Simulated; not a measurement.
# Calculated records

```
Lattice dynamics of NaSrH3 (model cell, started as cubic perovskite with Sr in t
1.0
     4.64244    0.00000    0.00000
     0.00000    4.64244    0.00000
     0.00000    0.00000    4.64244
Na Sr H
1 1 3
Direct
  0.00000 0.00000 0.00000
  0.50000 0.50000 0.50000
  0.50000 0.50000 0.00000
  0.50000 0.00000 0.50000
  0.00000 0.50000 0.50000
# method: DFT PBEsol, scalar-relativistic, plane waves, PAW; PAW set soft_1
# program: unnamed code
# settings of one run: cutoff 420 eV, 8×8×8 k-mesh, 4×4×4 q-mesh, fixed occupations, PAW set soft 1
# cost: 5 runs, 5.9 min in all on 4 threads of Arm Neoverse V2, shared host (the runs of this entry)
# notes: The structure was built from a prototype and need not be the compound’s stable phase. The program’s warnings: vibrations at or below zero. The PAW files were made for PBE and serve the other functionals too. The starting cell was built on a prototype and not taken from a measurement, so the phase need not exist. With the macroscopic field of the longitudinal modes the top of the zone-centre spectrum lies at 1296 cm⁻¹, against 1233 cm⁻¹ without it. These are harmonic frequencies at zero temperature: anharmonic shifts, linewidths and thermal expansion are left out.
# space group after relaxation (within 0.01 Å): Pm-3m
# volume per atom: 20.0 Å³
# gap on the k-mesh: 1.81 eV
# highest optical mode at the zone centre (no LO-TO term): 1233 cm⁻¹
# top of the zone-centre spectrum with the field: 1296 cm⁻¹
# lowest optical zone-centre mode: -346 cm⁻¹
# mean high-frequency dielectric constant: 3.56
# largest Born charge (third of the trace): 1.64 e
# lowest mode on the q mesh (acoustic modes at Γ apart): -494 cm⁻¹
# highest frequency on the path or at a solved wavevector: 1354 cm⁻¹
# imaginary modes on the 4×4×4 q mesh: yes
```

[Logs are printed without paths, hosts, clocks, repeated set-up lines and the standing remarks that a program may print on its own settings, such as how far it seeks lower states.]

[Hosts, paths, dates, database ids (printed as entryN), source tags and the programs' standing remarks are cut or masked in the printed files.]
